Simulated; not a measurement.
# How does a perpendicular field change the gap of a stack? 1T-CaBr2 bilayer, AA; honeycomb SiC 5 layers, AA'; and others

A field along the normal shifts the electron levels of the layers of a stack against each other, which can narrow the gap. How much does it do so in these stacks?

How it was computed: unnamed code, plane waves with PAW datasets (the program's set soft_2), functional as listed. Cell and atoms are relaxed without field and then held; the field is the one outside the slab, along the direction from the lower to the upper layer, with a dipole correction. It raises electron energies on the upper side; 18 Å of vacuum. The vacuum step is the upper level less the lower, without field. Each gap is the smaller of those found on the symmetry path and on the k-mesh.

The runs side by side:

```
                        stack  functional  outer atoms apart (Å)  vacuum step (eV)  gap, no field (eV)  largest field (V/Å)  gap there (eV)  mean slope (eV per V/Å)
         1T-CaBr2 bilayer, AA  PBE-D3(BJ)                    9.4              0.00                4.73                  0.3            4.30                    −1.42
H-type TiBr2 bilayer, 3R (AB)  PBE-D3(BJ)                   10.0             −0.03                0.69                 0.35            0.37                    −0.91
           In2S2 3 layers, AB  PBE-D3(BJ)                   21.3              0.00                1.14                  0.3            0.90                    −0.81
      antimonene bilayer, AA'  PBE-D3(BJ)                    7.3              0.00                0.88                  0.3            0.73                    −0.51
         1T-ZrSSe bilayer, AA  PBE-D3(BJ)                    9.0             −0.03                0.53                  0.3            0.41                    −0.41
     Zr2CO2 MXene bilayer, AA         LDA                   10.4              0.00                0.81                  0.3            0.71                    −0.36
  honeycomb SiC 5 layers, AA'  PBE-D3(BJ)                    9.8              0.00                1.03                  0.3            1.01                    −0.06
```

What this shows: The mean slope runs from −1.42 (1T-CaBr2 bilayer, AA) to −0.06 eV per V/Å (honeycomb SiC 5 layers, AA'). The gap changes by under 0.02 eV in 1 of 7. Unscreened, electron energies at the outer atoms would part by the field times their distance, 9.4 eV per V/Å for 1T-CaBr2 bilayer, AA; its mean slope is 15 % of that, as the stack screens the field and band edges need not sit on the outer layers.

Caveats: The change need not be linear, and the largest fields differ between rows. Functionals are mixed. Spin-orbit coupling is left out; slopes are formed before rounding. Magnetic stacks, RPBE runs, gaps under 0.3 eV, affinities under 2.5 eV (where a strong field can spill charge into the vacuum) and elements from Hg on are not in this series. The table is a selection: not every member that was run is listed.

Measured cost of this study's runs, whether or not they are used above (cutoff 420 eV), on shared hosts:

| run | level | formula | atoms | k-mesh | hardware | runs | wall time |
| --- | --- | --- | --- | --- | --- | --- | --- |
| cell relaxation | PBE-D3(BJ) | CaBr2; InS | 6 to 12 | 12×12×1 | 4 threads of Intel Xeon at 2.50GHz (Skylake/Cascade Lake) | 2 | 2.6 to 8.8 min each |
| SCF, bands and DOS | PBE-D3(BJ) | CaBr2; InS | 6 to 12 | 12×12×1 | 4 threads of Intel Xeon at 2.50GHz (Skylake/Cascade Lake) | 2 | 28 to 85 s each |
| SCF and bands | PBE-D3(BJ) | CaBr2; InS | 6 to 12 | 12×12×1 | 4 threads of Intel Xeon at 2.50GHz (Skylake/Cascade Lake) | 8 | 28 to 92 s each |
| cell relaxation | PBE-D3(BJ) | TiBr2 | 6 | 12×12×1 | 4 threads of Intel Xeon Platinum 8259CL at 2.50GHz (Skylake/Cascade Lake) | 1 | 92 s |
| SCF, bands and DOS | PBE-D3(BJ) | TiBr2 | 6 | 18×18×1 | 4 threads of Intel Xeon Platinum 8259CL at 2.50GHz (Skylake/Cascade Lake) | 2 | 36 to 38 s each |
| SCF and bands | PBE-D3(BJ) | TiBr2 | 6 | 18×18×1 | 4 threads of Intel Xeon Platinum 8259CL at 2.50GHz (Skylake/Cascade Lake) | 4 | 17 to 21 s each |
| SCF and bands | PBE, spin-orbit | TiBr2 | 6 | 12×12×1 | 4 threads of Intel Xeon Platinum 8259CL at 2.50GHz (Skylake/Cascade Lake) | 2 | 54 to 69 s each |
| cell relaxation | PBE-D3(BJ) | Sb | 4 | 12×12×1 | 2 threads of Arm Neoverse N1 | 1 | 4.8 min |
| SCF, bands and DOS | PBE-D3(BJ) | Sb | 4 | 12×12×1 | 2 threads of Arm Neoverse N1 | 1 | 47 s |
| SCF and bands | PBE-D3(BJ) | Sb | 4 | 12×12×1 | 2 threads of Arm Neoverse N1 | 4 | 47 to 49 s each |
| cell relaxation | PBE-D3(BJ) | ZrSeS | 6 | 12×12×1 | 2 threads of Intel Xeon at 2.50GHz (Skylake/Cascade Lake) | 1 | 8.1 min |
| SCF, bands and DOS | PBE-D3(BJ) | ZrSeS | 6 | 12×12×1 | 2 threads of Intel Xeon at 2.50GHz (Skylake/Cascade Lake) | 1 | 53 s |
| SCF and bands | PBE-D3(BJ) | ZrSeS | 6 | 12×12×1 | 2 threads of Intel Xeon at 2.50GHz (Skylake/Cascade Lake) | 4 | 56 to 60 s each |
| cell relaxation | LDA | Zr2CO2 | 10 | 12×12×1 | 4 threads of AMD EPYC 9R14 (Zen 4) | 1 | 2 min |
| SCF, bands and DOS | LDA | Zr2CO2 | 10 | 18×18×1 | 4 threads of AMD EPYC 9R14 (Zen 4) | 2 | 32 to 33 s each |
| SCF and bands | LDA | Zr2CO2 | 10 | 18×18×1 | 4 threads of AMD EPYC 9R14 (Zen 4) | 4 | 18 to 19 s each |
| SCF and bands | PBE, spin-orbit | Zr2CO2 | 10 | 12×12×1 | 4 threads of AMD EPYC 9R14 (Zen 4) | 2 | 73 to 93 s each |
| cell relaxation | PBE-D3(BJ) | SiC | 10 | 12×12×1 | 2 threads of Arm Neoverse V2 | 1 | 5.4 min |
| SCF, bands and DOS | PBE-D3(BJ) | SiC | 10 | 18×18×1 | 2 threads of Arm Neoverse V2 | 1 | 25 s |
| SCF and bands | PBE-D3(BJ) | SiC | 10 | 18×18×1 | 2 threads of Arm Neoverse V2 | 4 | 28 to 30 s each |

[Logs are printed without paths, hosts, clocks, repeated set-up lines and the standing remarks that a program may print on its own settings, such as how far it seeks lower states.]
